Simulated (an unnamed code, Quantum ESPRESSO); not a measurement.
## HfO2 (001), tetragonal: biaxial strain and the free axis

A thin film takes the in-plane lattice of its substrate and is free along the normal. How do the free axis and the stress follow the misfit? The strained cell has c along the film normal; unstrained it is a = 3.5580 Å, b = 3.5580 Å, c = 5.1403 Å, α = 90.00°, β = 90.00°, γ = 90.00°, with 6 atoms. The symmetry of the cell is held, so distortions that would lower it, which this phase may prefer, aren't tested.

Calculated with Quantum ESPRESSO 7.5, PBEsol, GBRV 1.5 ultrasoft potentials, cutoff 680 eV, Fermi–Dirac smearing 0.02 eV, k-mesh 8×8×6, no spin polarisation, no spin-orbit coupling.

Relaxed positions at 0 %:

```csv
atom,x,y,z
Hf,0.0000,0.0000,0.0000
Hf,0.5000,0.5000,0.5000
O,0.0000,0.5000,0.2023
O,0.0000,0.5000,0.7023
O,0.5000,0.0000,0.2977
O,0.5000,0.0000,0.7977
```

```
ε∥ (%)   a (Å)   c (Å)  ε⊥ (%)  σ (GPa, tension positive)
    −3  3.4513  5.2206   1.562                     −20.12
    −2  3.4869  5.1903   0.973                     −13.05
    −1  3.5225  5.1636   0.454                      −6.34
     0  3.5580  5.1403   0.000                      −0.01
     2  3.6292  5.1018  −0.750                      11.45
     3  3.6648  5.0859  −1.057                      16.61
```

**Question.** A film of this kind shows the reflection with d = c/4 at 2θ = 74.002° (Cu Kα1, λ = 1.5406 Å). What are its in-plane strain and stress?

Least squares with y = y0 + y1 ε + y2 ε² (ε in %) gives ε⊥ = −0.004 + (−0.4345) ε + (0.0285) ε² and σ = −0.02 + (6.123) ε + (−0.193) ε² GPa. The linear terms put the ratio of free to applied strain at −0.435 and the biaxial modulus at 612 GPa.

Bragg's law gives c = 4λ/(2 sin θ) = 5.1197 Å, so ε⊥ = −0.400 %. Solving the quadratic for the root near zero gives ε∥ = 0.97 % and σ = 5.76 GPa. The run was made at +1 % and its stress is 5.92 GPa.

With c as the unique axis, zero normal stress gives ε⊥/ε∥ = −2C13/C33 for relaxed atoms, so 2C13/C33 is about 0.43.

The negative ε² term means that the crystal stiffens in compression and softens in tension.

The same fit over all rows at other levels or in other programs gives the strain ratio = −0.465 with PBEsol (unnamed code) and −0.444 with PBEsol (Quantum ESPRESSO, PseudoDojo).

Wall times in the study that this comes from, which may hold more runs than are used here (PBEsol, HfO2, 6 atoms, k-mesh 8×8×6), on shared hosts:

| program | run | cutoff | hardware | runs | wall time |
| --- | --- | --- | --- | --- | --- |
| unnamed code | cell relaxation | 600 eV | 4 threads of Arm Neoverse V1 | 1 | 31 s |
| unnamed code | cell relaxation and bands | 600 eV | 4 threads of Arm Neoverse V1 | 7 | 21 to 38 s each |

[Logs are printed without paths, hosts, clocks, repeated set-up lines and the standing remarks that a program may print on its own settings, such as how far it seeks lower states.]
